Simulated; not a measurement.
Sb chain started as a dimerised line: electronic bands.

Level of theory: DFT LDA, plane waves, PAW; channels and complex bands of a perfect chain. Settings: cutoff 420 eV, 1×1×16 k-mesh, smearing width 0.05 eV. Spin-orbit coupling is left out.

Electronic bands along the path, in eV, zero at the Fermi level:

```csv
point,band 12,band 13,band 14,band 15,band 16,band 17,band 18,band 19
Γ,-5.50,-4.31,-1.80,-1.80,2.20,2.20,3.40,4.79
halfway,-7.54,-1.48,-1.44,-1.44,1.12,1.12,3.72,5.11
Z,-9.29,-0.40,-0.40,-0.40,-0.40,2.51,2.51,4.74
```

The electronic bands as a text plot (rows in eV, shown from -8.0 to 4.5 only):

```
    4.2 |                                     ******** **
    3.7 |       ******************************        *****
    3.2 |*******                                           ****
    2.6 |                                                      **
    2.1 |**************                                      ****
    1.6 |              **********                        ****
    1.1 |                        *********           ****
    0.6 |                                 ***********
    0.1 |                                      **************
   -0.5 |                                  ****           *******
   -1.0 |                             ***** **************
   -1.5 |         **************************
   -2.0 |*********             ****
   -2.5 |                 *****
   -3.1 |             ****
   -3.6 |        *****
   -4.1 |********
   -4.6 |
   -5.1 |
   -5.7 |********
   -6.2 |        ******
   -6.7 |              *******
   -7.2 |                     *******
   -7.7 |                            ******
         Γ                                                      Z
```

Question: Read off the main features.

Of the bands kept, 2 cross the Fermi level on this path. An even count of 30 valence electrons could fill 15 bands, but bands overlap in energy here, so the system is a metal.

Run time: 13 s on 4 threads of Arm Neoverse V2, shared host (SCF, transmission, bands and DOS, LDA, Sb, 2 atoms, k-mesh 1×1×16, cutoff 420 eV).

[Logs are printed without paths, hosts, clocks, repeated set-up lines and the standing remarks that a program may print on its own settings, such as how far it seeks lower states.]

[Hosts, paths, dates, database ids (printed as entryN), source tags and the programs' standing remarks are cut or masked in the printed files.]
